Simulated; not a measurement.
**Te2Pt monolayer (1T): modes against uniaxial strain along a, the zigzag direction, with the width clamped**

Wanted: the shifts of the zone-centre modes of Te2Pt monolayer (1T) with strain.

Method: DFT LDA, scalar-relativistic, plane waves, PAW; PAW set soft_1.

**1. The starting structure**

The cell holds 3 atoms: 1 Pt and 2 Te. Cell: a = 3.880 Å, b = 3.880 Å, c = 30.424 Å, α = 90.0°, β = 90.0°, γ = 120.0°. Vacuum lies along c. The height across the vacuum is the one that the program set for its solve, not the one typed.

**2. A rough relaxation first**

The start is far from rest, so a relaxation with loose tolerances brings it close first. The program lengthens the typed cell of 20.0 Å along the normal to 30.4 Å, as its cut-off of the electrostatics needs, and moves no atom.

The input, input.yaml:

```yaml
crystal:
  lattice:
    - [3.88, 0.0, 0.0]
    - [-1.94, 3.36018, 0.0]
    - [0.0, 0.0, 20.0]
  atoms:
    - { symbol: Pt, position: [0.0, 0.0, 0.5] }
    - { symbol: Te, position: [0.333333, 0.666667, 0.5828] }
    - { symbol: Te, position: [0.666667, 0.333333, 0.4172] }
  periodic: [true, true, false]
kpoints:
  mp_grid: { grid: [6, 6, 1] }
hamiltonian:
  xc: lda
  pseudopotentials: { kind: paw, paw: { folder: soft_1 }, xc_functional: pbe }
scf:
  occupations: { method: gaussian, width: 0.1 }
output:
  forces: true
  stress: true
  eigenvalues: true
relax:
  adjacent_minimum: "off"
  f_tol: 0.05
  max_steps: 80
  cell: { stress_2d_tol: 0.02 }
```

On the command line:

```
$ dft run input.yaml --threads 4 --pin off --max-ram 16384MiB --backend cpu --events-out ev --progress --plain --runs-dir out
```

Numbers of over 12 decimals in the logs are rounded to 6 here.

The program printed:

```text
[...]
F+E_penalty+E_count = -25901.65479694 eV   max|allowed force component| = 3.452e-3 eV/Å   (the final SCF, on the basis selected at the relaxed cell)
  cell:  # Å, volume = 409.1175 Å³
    - [3.940493, 0.0, 0]
    - [-1.970246, 3.412567, 0]
    - [0, 0, 30.424]
  atoms:
    - { symbol: Pt, position: [0, 0, 0.328688] }
    - { symbol: Te, position: [0.333333, 0.666667, 0.373766] }
    - { symbol: Te, position: [0.666667, 0.333333, 0.283610] }
[key lines of the parts left out:]
SCF converged after 8 iterations
Free energy (F): -25901.654797 eV
Fermi energy:    -4.461519 eV
P = ½ c Tr σ = 0.0072 N/m
```

Run time: 9.1 s. Hardware: 4 threads of Arm Neoverse V2, shared host; peak memory 0.67 GiB.

Step by step:

```
step  energy less that of the first step (eV)  largest force component (eV/Å)  volume (Å³)
   1                                   0.0000                          2.1968       396.65
   2                                  -0.5937                          0.4905       392.73
   3                                  -0.6405                          0.2467       408.54
   4                                  -0.6455                          0.0032       409.12
  5*                                  -0.6464                          0.0035       409.12
```

Relaxation steps marked * repeat the geometry before them on a plane-wave basis chosen anew for their cell, so energy and pressure can jump there.

The run keeps the 12 symmetry operations that it works with, so distortions that break them were not tested.

```
cell as run  before  after  change
      a (Å)   3.880  3.940  +1.6 %
      b (Å)   3.880  3.940  +1.6 %
```

The atoms that moved most (Å, along periodic axes as changes of fractional coordinates times the final cell, across vacuum about the mean position):

```
atom     dx     dy      dz  length
 Te3  0.000  0.000   0.285   0.285
 Te2  0.000  0.000  -0.285   0.285
```

Final coordinates:

```xyz
3
Lattice="3.9405 0.0000 0.0000 -1.9702 3.4126 0.0000 0.0000 0.0000 30.4240" Properties=species:S:1:pos:R:3
Pt    0.0000    0.0000   10.0000
Te    0.0000    2.2750   11.3715
Te    1.9702    1.1375    8.6285
```

This step gave:

- gap on the k-mesh: 0.9690 eV
- area per atom: 4.482 Å²

The relaxation ends with a largest force component of 0.0035 eV/Å.

**3. Relaxation**

The cell and atoms are relaxed, since residual forces and stress would shift the frequencies.

input.yaml, the sections that differ from step 2:

```yaml
crystal:
  lattice:
    - [3.9404927629, 0.0, 0.0]
    - [-1.9702463815, 3.4125668361, 0.0]
    - [0.0, 0.0, 30.424]
  atoms:
    - { symbol: Pt, position: [0.0, 0.0, 0.328687878] }
    - { symbol: Te, position: [0.3333333333, 0.6666666667, 0.3737659703] }
    - { symbol: Te, position: [0.6666666667, 0.3333333333, 0.2836097857] }
  periodic: [true, true, false]
kpoints:
  mp_grid: { grid: [9, 9, 1] }
scf:
  occupations: { method: gaussian, width: 0.02 }
relax:
  adjacent_minimum: "off"
  f_tol: 0.005
  max_steps: 80
  cell: { stress_2d_tol: 0.02 }
# hamiltonian, output: as in step 2
```

The program printed:

```text
[...]
Crystal: 3 atoms, lattice volume = 409.117 Å³
Basis set: ecut = 420 eV, 8093 PW (Γ)
Bands: 30, of which v1, the nominal top of the filled ones, is band 25 counted from 1 (24 counted from 0)
Symmetry: 12 space group operations
[...]
k-points: 12 of 81
[...]
° read free of the cell's end (the report's vacuum.weakly_bound_levels)
--- Relaxed structure (4 steps of the walk, 3 accepted, 1 SCFs on fresh bases) ---
[...]
cell:  # Å, volume = 408.4961 Å³
    - [3.937499, 2.8845710035792617e-11, 0]
    - [-1.968750, 3.409974, 0]
    - [0, 0, 30.424]
  atoms:
    - { symbol: Pt, position: [0, 0, 0.328687878] }
    - { symbol: Te, position: [0.333333, 0.666667, 0.373843] }
    - { symbol: Te, position: [0.666667, 0.333333, 0.283532] }
[key lines of the parts left out:]
SCF converged after 8 iterations
Free energy (F): -25901.665671 eV
Fermi energy:    -4.566710 eV
P = ½ c Tr σ = -0.0013 N/m
```

Run time: 15 s. Hardware: 4 threads; peak memory 0.73 GiB; 54 s of CPU time.

Little changed from the start: no atom moved by 0.005 Å and no cell edge by 0.1 %.

Numbers from this step:

```yaml
gap_on_the_k_mesh: 0.6871 eV
area_per_atom: 4.476 Å²
```

**4. Tight relaxation**

Phonons need small forces and stress, so the relaxation is finished with tight tolerances on 9×9×1 k points.

The input, input.yaml:

```yaml
crystal:
  lattice:
    - [3.9374991884, 0.0, 0.0]
    - [-1.9687495942, 3.4099743245, 0.0]
    - [0.0, 0.0, 30.424]
  atoms:
    - { symbol: Pt, position: [0.0, 0.0, 0.328687878] }
    - { symbol: Te, position: [0.3333333333, 0.6666666667, 0.3738433235] }
    - { symbol: Te, position: [0.6666666667, 0.3333333333, 0.2835324325] }
  periodic: [true, true, false]
kpoints:
  mp_grid: { grid: [9, 9, 1] }
hamiltonian:
  xc: lda
  pseudopotentials: { kind: paw, paw: { folder: soft_1 }, xc_functional: pbe }
scf:
  occupations: { method: fixed }
output:
  forces: true
  stress: true
  eigenvalues: true
  write_density: true
  write_potential: true
  elf: true
  volumetric_format: npy
relax:
  adjacent_minimum: "off"
  f_tol: 0.001
  max_steps: 60
  cell: { stress_2d_tol: 0.002 }
```

The program printed:

```text
[...]
Crystal: 3 atoms, lattice volume = 408.496 Å³
Basis set: ecut = 420 eV, 8093 PW (Γ)
Bands: 30, of which v1, the nominal top of the filled ones, is band 25 counted from 1 (24 counted from 0)
Symmetry: 12 space group operations
[...]
k-points: 12 of 81
[...]
° read free of the cell's end (the report's vacuum.weakly_bound_levels)
--- Relaxed structure (1 steps of the walk, 1 accepted, 1 SCFs on fresh bases) ---
[...]
cell:  # Å, volume = 408.4961 Å³
    - [3.937499, 0.0, 0.0]
    - [-1.968750, 3.409974, 0.0]
    - [0.0, 0.0, 30.424]
  atoms:
    - { symbol: Pt, position: [0.0, 0.0, 0.328687878] }
    - { symbol: Te, position: [0.333333, 0.666667, 0.373843] }
    - { symbol: Te, position: [0.666667, 0.333333, 0.2835324325] }
[key lines of the parts left out:]
SCF converged after 8 iterations
Free energy (F): -25901.665671 eV
Fermi energy:    -4.909930 eV
P = ½ c Tr σ = -0.0013 N/m
```

The job ended after 7.8 s (4 threads; peak memory 0.71 GiB).

Little changed from the start: no atom moved by 0.005 Å and no cell edge by 0.1 %.

Electrostatic potential energy in the ac plane at fractional y = 0.000, with atoms of Pt within 0.2 Å of it. With pseudopotentials it is smooth inside the atoms' cores, unlike the true potential.

Values in eV, 24 rows by 14 columns, each cell a mean:
```
  0   0   0   0   0   0   0   0   0   0   0   0   0   0
  0   0   0   0   0   0   0   0   0   0   0   0   0   0
  0   0   0   0   0   0   0   0   0   0   0   0   0   0
  0   0   0   0   0   0   0   0   0   0   0   0   0   0
  0   0   0   0   0   0   0   0   0   0   0   0   0   0
  0   0   0   0   0   0   0   0   0   0   0   0   0   0
  0   0   0   0   0   0   0   0   0   0   0   0   0   0
  0   0   0   0   0   0   0   0   0   0   0   0   0   0
  0   0   0   0   0   0   0   0   0   0   0   0   0   0
  0   0   0   0   0   0   0   0   0   0   0   0   0   0
  0   0   0   0   0   0   0   0   0   0   0   0   0   0
  0   0   0   0   0   0   0   0   0   0   0   0   0   0
  0   0   0   0   0   0   0   0   0   0   0   0   0   0
  0   0   0   0   0  -1  -1  -1  -1   0   0   0   0   0
 -1  -1  -2  -2  -4  -5  -7  -7  -7  -5  -3  -2  -1  -1
-11 -11 -10  -9  -7  -6  -6  -7  -6  -6  -7 -10 -11 -11
-12 -12 -11 -10  -7  -5  -6  -6  -6  -6  -8 -10 -11 -12
 -2  -2  -2  -2  -4  -6  -7  -8  -7  -5  -3  -2  -2  -2
  0   0   0   0  -1  -1  -1  -1  -1  -1   0   0   0   0
  0   0   0   0   0   0   0   0   0   0   0   0   0   0
  0   0   0   0   0   0   0   0   0   0   0   0   0   0
  0   0   0   0   0   0   0   0   0   0   0   0   0   0
  0   0   0   0   0   0   0   0   0   0   0   0   0   0
  0   0   0   0   0   0   0   0   0   0   0   0   0   0
```
Columns run along a (3.9 Å; values clipped at the 3rd and 97th percentile), rows up along c (30.4 Å). Atoms in or near the plane, at fractional coordinates: Pt at (0.00, 0.33).

ELF in the ac plane at fractional y = 0.000, with atoms of Pt within 0.2 Å of it. It is the smooth field of the valence electrons, not physical close to the nuclei.

Values, 24 rows by 14 columns, each cell a mean:
```
0.00 0.00 0.00 0.00 0.00 0.00 0.00 0.00 0.00 0.00 0.00 0.00 0.00 0.00
0.00 0.00 0.00 0.00 0.00 0.00 0.00 0.00 0.00 0.00 0.00 0.00 0.00 0.00
0.00 0.00 0.00 0.00 0.00 0.00 0.00 0.00 0.00 0.00 0.00 0.00 0.00 0.00
0.00 0.00 0.00 0.00 0.00 0.00 0.00 0.00 0.00 0.00 0.00 0.00 0.00 0.00
0.00 0.00 0.00 0.00 0.00 0.00 0.00 0.00 0.00 0.00 0.00 0.00 0.00 0.00
0.00 0.00 0.00 0.00 0.00 0.00 0.00 0.00 0.00 0.00 0.00 0.00 0.00 0.00
0.00 0.00 0.00 0.00 0.00 0.00 0.00 0.00 0.00 0.00 0.00 0.00 0.00 0.00
0.00 0.00 0.00 0.00 0.00 0.00 0.00 0.00 0.00 0.00 0.00 0.00 0.00 0.00
0.00 0.00 0.00 0.00 0.00 0.00 0.00 0.00 0.00 0.00 0.00 0.00 0.00 0.00
0.00 0.00 0.00 0.00 0.00 0.00 0.00 0.00 0.00 0.00 0.00 0.00 0.00 0.00
0.00 0.00 0.00 0.00 0.00 0.00 0.00 0.00 0.00 0.00 0.00 0.00 0.00 0.00
0.00 0.00 0.00 0.00 0.00 0.00 0.00 0.00 0.00 0.00 0.00 0.00 0.00 0.00
0.00 0.00 0.00 0.00 0.01 0.02 0.02 0.03 0.02 0.01 0.01 0.00 0.00 0.00
0.01 0.01 0.02 0.06 0.15 0.28 0.36 0.39 0.34 0.23 0.12 0.05 0.02 0.01
0.12 0.13 0.17 0.28 0.45 0.57 0.61 0.62 0.61 0.54 0.40 0.24 0.15 0.13
0.51 0.47 0.40 0.36 0.38 0.41 0.38 0.37 0.39 0.41 0.37 0.36 0.42 0.48
0.53 0.49 0.41 0.36 0.37 0.39 0.36 0.34 0.37 0.39 0.36 0.37 0.44 0.50
0.14 0.15 0.19 0.30 0.46 0.57 0.60 0.61 0.60 0.54 0.41 0.26 0.16 0.14
0.01 0.01 0.03 0.07 0.17 0.31 0.39 0.42 0.38 0.26 0.14 0.05 0.02 0.01
0.00 0.00 0.00 0.00 0.01 0.02 0.03 0.03 0.03 0.02 0.01 0.00 0.00 0.00
0.00 0.00 0.00 0.00 0.00 0.00 0.00 0.00 0.00 0.00 0.00 0.00 0.00 0.00
0.00 0.00 0.00 0.00 0.00 0.00 0.00 0.00 0.00 0.00 0.00 0.00 0.00 0.00
0.00 0.00 0.00 0.00 0.00 0.00 0.00 0.00 0.00 0.00 0.00 0.00 0.00 0.00
0.00 0.00 0.00 0.00 0.00 0.00 0.00 0.00 0.00 0.00 0.00 0.00 0.00 0.00
```
Columns run along a (3.9 Å), rows up along c (30.4 Å). Atoms in or near the plane, at fractional coordinates: Pt at (0.00, 0.33).

Valence density in the ac plane at fractional y = 0.000, with atoms of Pt within 0.2 Å of it. It is the smooth field of the valence electrons, not physical close to the nuclei.

Values in units of 1e0 e/Å³, 24 rows by 14 columns, each cell a mean:
```
0.0 0.0 0.0 0.0 0.0 0.0 0.0 0.0 0.0 0.0 0.0 0.0 0.0 0.0
0.0 0.0 0.0 0.0 0.0 0.0 0.0 0.0 0.0 0.0 0.0 0.0 0.0 0.0
0.0 0.0 0.0 0.0 0.0 0.0 0.0 0.0 0.0 0.0 0.0 0.0 0.0 0.0
0.0 0.0 0.0 0.0 0.0 0.0 0.0 0.0 0.0 0.0 0.0 0.0 0.0 0.0
0.0 0.0 0.0 0.0 0.0 0.0 0.0 0.0 0.0 0.0 0.0 0.0 0.0 0.0
0.0 0.0 0.0 0.0 0.0 0.0 0.0 0.0 0.0 0.0 0.0 0.0 0.0 0.0
0.0 0.0 0.0 0.0 0.0 0.0 0.0 0.0 0.0 0.0 0.0 0.0 0.0 0.0
0.0 0.0 0.0 0.0 0.0 0.0 0.0 0.0 0.0 0.0 0.0 0.0 0.0 0.0
0.0 0.0 0.0 0.0 0.0 0.0 0.0 0.0 0.0 0.0 0.0 0.0 0.0 0.0
0.0 0.0 0.0 0.0 0.0 0.0 0.0 0.0 0.0 0.0 0.0 0.0 0.0 0.0
0.0 0.0 0.0 0.0 0.0 0.0 0.0 0.0 0.0 0.0 0.0 0.0 0.0 0.0
0.0 0.0 0.0 0.0 0.0 0.0 0.0 0.0 0.0 0.0 0.0 0.0 0.0 0.0
0.0 0.0 0.0 0.0 0.0 0.0 0.0 0.0 0.0 0.0 0.0 0.0 0.0 0.0
0.0 0.0 0.0 0.0 0.0 0.0 0.0 0.0 0.0 0.0 0.0 0.0 0.0 0.0
0.1 0.1 0.1 0.1 0.1 0.2 0.2 0.2 0.2 0.2 0.1 0.1 0.1 0.1
4.9 3.9 2.0 0.7 0.4 0.3 0.3 0.3 0.3 0.3 0.4 1.0 2.6 4.3
5.7 4.5 2.3 0.8 0.4 0.3 0.2 0.2 0.2 0.3 0.5 1.1 3.0 4.9
0.1 0.1 0.1 0.1 0.2 0.2 0.2 0.3 0.2 0.2 0.1 0.1 0.1 0.1
0.0 0.0 0.0 0.0 0.0 0.0 0.0 0.0 0.0 0.0 0.0 0.0 0.0 0.0
0.0 0.0 0.0 0.0 0.0 0.0 0.0 0.0 0.0 0.0 0.0 0.0 0.0 0.0
0.0 0.0 0.0 0.0 0.0 0.0 0.0 0.0 0.0 0.0 0.0 0.0 0.0 0.0
0.0 0.0 0.0 0.0 0.0 0.0 0.0 0.0 0.0 0.0 0.0 0.0 0.0 0.0
0.0 0.0 0.0 0.0 0.0 0.0 0.0 0.0 0.0 0.0 0.0 0.0 0.0 0.0
0.0 0.0 0.0 0.0 0.0 0.0 0.0 0.0 0.0 0.0 0.0 0.0 0.0 0.0
```
Columns run along a (3.9 Å), rows up along c (30.4 Å). Atoms in or near the plane, at fractional coordinates: Pt at (0.00, 0.33).

The largest force component left is 0.052 meV/Å, within the tolerances set.

**5. Modes at rest**

The force constants come from the linear response of the density to a displacement.

The modes at rest are the reference of the series.

input.yaml: that of step 4 with these lines changed.

```diff
@@ -18,13 +18,4 @@
 output:
-  forces: true
-  stress: true
   eigenvalues: true
-  write_density: true
-  write_potential: true
-  elf: true
-  volumetric_format: npy
-relax:
-  adjacent_minimum: "off"
-  f_tol: 0.001
-  max_steps: 60
-  cell: { stress_2d_tol: 0.002 }
+phonons:
+  method: dfpt
```

The program printed:

```text
Warning: crystal.symmetry: narrowed to the stabiliser of the run's FFT grids — unitary ops 12 → 6. A phonons.method: dfpt run fills in the rows of the dynamical matrix that it does not solve by its symmetry operations, which is exact only for operations that map its FFT grids onto themselves: filled in by any other, the frequencies could depend on the order in which like atoms are typed, or, by more than the grids' own error, on where the crystal sits among the grids' points. Excluded: 6 operations. The run can therefore solve more perturbations, solve them on more k-points, or both, and cost more. [rest of the remark cut]
[...]
Crystal: 3 atoms, lattice volume = 408.496 Å³
Basis set: ecut = 420 eV, 8093 PW (Γ), exchange–correlation on 54×54×432 points (8 copies of the dense FFT grid, shifted against one another)
Bands: 30, of which v1, the nominal top of the filled ones, is band 25 counted from 1 (24 counted from 0)
Symmetry: 12 space group operations
k-points: 25 of 81 (irreducible under 2 space group operations, time reversal used)
[...]
SCF iter   1: F=—  HF=-25902.248946 eV  |F-HF|=—  |Δ(HF+E_count)|=         —  Δρ=2.56e-2  dr2=2.47e0  ethr=3.10e-3  ⟨swp⟩=7.2  Hψ=3565  notcnv=0  defer=72
[...]
SCF iter  10: F=-25901.665661 eV  HF=-25901.665661 eV  |F-HF|=1.96e-10  |Δ(HF+E_count)|=   1.71e-9  Δρ=5.74e-8  dr2=1.79e-11  ethr=1.00e-12  ⟨swp⟩=31.0  Hψ=8533  notcnv=0
SCF 1 converged in 10 iterations: F = -25901.665661 eV  dr2 = 1.79e-11
[...]
DFPT response loops at Γ: preconditioner auto → none (the input reference at scf.mixing.eps_inf says where Resta's filter doesn't serve); β = 0.50; Broyden in place of MSR1
SCF converged after 10 iterations
Free energy (F): -25901.665661 eV
[...]
Internal energy: -25901.665661 eV  (E = F + TS)
E sigma→0 (E₀):  -25901.665661 eV
Fermi energy:    -4.909941 eV
[...]
--- Band table (eV; the first three rows and the last of 25) ---
  k-point 0: bands = [... 21 lower, -6.9525, -5.7233, -4.9099, -4.9099, -2.4267, -2.4267, -1.0594 (-1.0595°), -0.9148, ... 1 higher]
  k-point 1: bands = [... 21 lower, -7.1982, -5.5208, -5.3439, -5.0346, -3.3484, -2.6366, -0.6936 (-0.6941°), -0.4878, ... 1 higher]
  k-point 2: bands = [... 21 lower, -7.7198, -6.0782, -5.5129, -5.3183, -4.2120, -2.8388, -0.7881 (-0.7881°), -0.0990, ... 1 higher]
  k-point 24: bands = [... 21 lower, -8.0177, -7.1361, -6.8871, -5.7118, -4.2229, -3.2660, -0.2931, 0.2390, ... 1 higher]
  ° read free of the cell's end (the report's vacuum.weakly_bound_levels)
--- Phonons (Γ-DFPT): 6 representative perturbations + reference, on 25 of 81 k-points (Σ response iterations 26) ---
  ASR residual: 9.275e-5 → 0.000e0 eV/Å²; symmetrization residual: 1.467e-4 eV/Å²
  The last average, over the group as it would stand without the narrowing to the FFT grids, took up to 7.892e-6 eV/Å² of the zone centre's force constants
  ASR residual per site (eV/Å²): 9.28e-5 1.15e-6 1.16e-5
  Γ frequencies (cm⁻¹): 0.00 0.00 0.00 134.21 134.21 159.33 185.52 185.52 185.61
  non-analytic LO–TO correction: not included (Born effective charges unavailable; polar crystals: no LO–TO splitting at Γ)
```

The job ended after 67 s (4 threads; peak memory 1.4 GiB; 4.2 min of CPU time).

In the SCF lines HF is the Harris–Foulkes energy and dr2 the Hartree energy of the density residual, in eV; the loop may stop once dr2 is under the threshold and the program's other checks hold. Hψ counts applications of the Hamiltonian.

Numbers from this step:

```yaml
sum_rule_residual_before_enforcement: 9.28e-5 eV/Å²
point_group: -3m
highest_optical_mode_at_the_zone_centre_no_lo_to_term: 185.6 cm⁻¹
lowest_optical_zone_centre_mode: 134.2 cm⁻¹
```

Without the LO-TO term. Patterns of degenerate modes are one choice out of their space. The modes at Γ (shares of kinetic energy by element, %):

```
mode  frequency (cm⁻¹)  symmetry  Pt %  Te %
   1               0.0  acoustic    43    57
   2               0.0  acoustic    43    57
   3               0.0  acoustic    43    57
   4             134.2        Eg     0   100
   5             134.2        Eg     0   100
   6             159.3       A1g     0   100
   7             185.5        Eu    57    43
   8             185.5        Eu    57    43
   9             185.6       A2u    57    43
```

Displacements in mode 4 (134.2 cm⁻¹), the largest set to 1:
```
Pt1  0.00  0.00  0.00
Te2  1.00  0.00  0.00
Te3 -1.00  0.00  0.00
```

Displacements in mode 9 (185.6 cm⁻¹), the largest set to 1:
```
Pt1  0.00  0.00  1.00
Te2  0.00  0.00 -0.76
Te3  0.00  0.00 -0.76
```

Before it was imposed, the acoustic sum rule was missed by 9.3e-5 eV/Å². Small misses are needed for a sound result but don't prove that mesh and cutoff are converged. The lowest optical mode is real, 134 cm⁻¹.

**6. Relaxation of a member: uniaxial strain of +5 % along a, the zigzag direction, with the width clamped**

The cell takes a uniaxial strain of +5 % along a, the zigzag direction, with the width clamped. The cell is held, and the atoms relax in it.

input.yaml, the sections that differ from step 5:

```yaml
crystal:
  lattice:
    - [4.1343741479, 0.0, 0.0]
    - [-2.0671870739, 3.4099743245, 0.0]
    - [0.0, 0.0, 30.424]
  atoms:
    - { symbol: Pt, position: [0.0, 0.0, 0.328687878] }
    - { symbol: Te, position: [0.3370992285, 0.674198457, 0.3724937975] }
    - { symbol: Te, position: [0.6629007715, 0.325801543, 0.2848819585] }
  periodic: [true, true, false]
scf:
  occupations: { method: gaussian, width: 0.02 }
output:
  forces: true
  stress: true
  eigenvalues: true
relax:
  adjacent_minimum: "off"
  f_tol: 0.001
  max_steps: 60
# kpoints, hamiltonian: as in step 5
# phonons: removed
```

The program printed:

```text
[...]
--- Relaxed structure (5 steps of the walk, 4 accepted, 0 SCFs on fresh bases) ---
  F+E_penalty+E_count = -25901.59380020 eV   max|allowed force component| = 2.957e-6 eV/Å
  cell:  # Å, volume = 428.9209 Å³
    - [4.1343741479, -3.0311074923098786e-11, 0.0]
    - [-2.067187073925, 3.409974, 0.0]
    - [0.0, 0.0, 30.424]
  atoms:
    - { symbol: Pt, position: [0, 0, 0.328688] }
    - { symbol: Te, position: [0.337873, 0.675746, 0.372174] }
    - { symbol: Te, position: [0.662127, 0.324254, 0.285202] }
[key lines of the parts left out:]
SCF converged after 4 iterations
Free energy (F): -25901.593800 eV
Fermi energy:    -4.643494 eV
P = ½ c Tr σ = -2.1280 N/m
```

Elapsed: 29 s, on 4 threads; peak memory 0.79 GiB; 1.8 min of CPU time.

Relaxation path:

```
step  energy less that of the first step (eV)  largest force component (eV/Å)
   1                                   0.0000                          0.1084
   2                                   0.0153                          0.4291
   3                                  -0.0013                          0.0061
   4                                  -0.0013                          0.0028
   5                                  -0.0013                          0.0000
```

Relaxation step 2 was tried and not accepted.

Forces are held to the 4 operations that the run works with; a distortion that breaks them can't arise in this run.

The atoms that moved most (Å):

```
atom     dx      dy      dz  length
 Te2  0.000   0.005  -0.010   0.011
 Te3  0.000  -0.005   0.010   0.011
```

The relaxed structure:

```xyz
3
Lattice="4.1344 0.0000 0.0000 -2.0672 3.4100 0.0000 0.0000 0.0000 30.4240" Properties=species:S:1:pos:R:3
Pt    0.0000    0.0000   10.0000
Te    0.0000    2.3043   11.3230
Te    2.0672    1.1057    8.6770
```

Numbers from this step:

- gap on the k-mesh: 0.5841 eV
- area per atom: 4.699 Å²

The largest force component left is 0.0030 meV/Å.

(Continued in part 2 of 2.)

[Logs are printed without paths, hosts, clocks, repeated set-up lines and the standing remarks that a program may print on its own settings, such as how far it seeks lower states.]

[Hosts, paths, dates, database ids (printed as entryN), source tags and the programs' standing remarks are cut or masked in the printed files.]
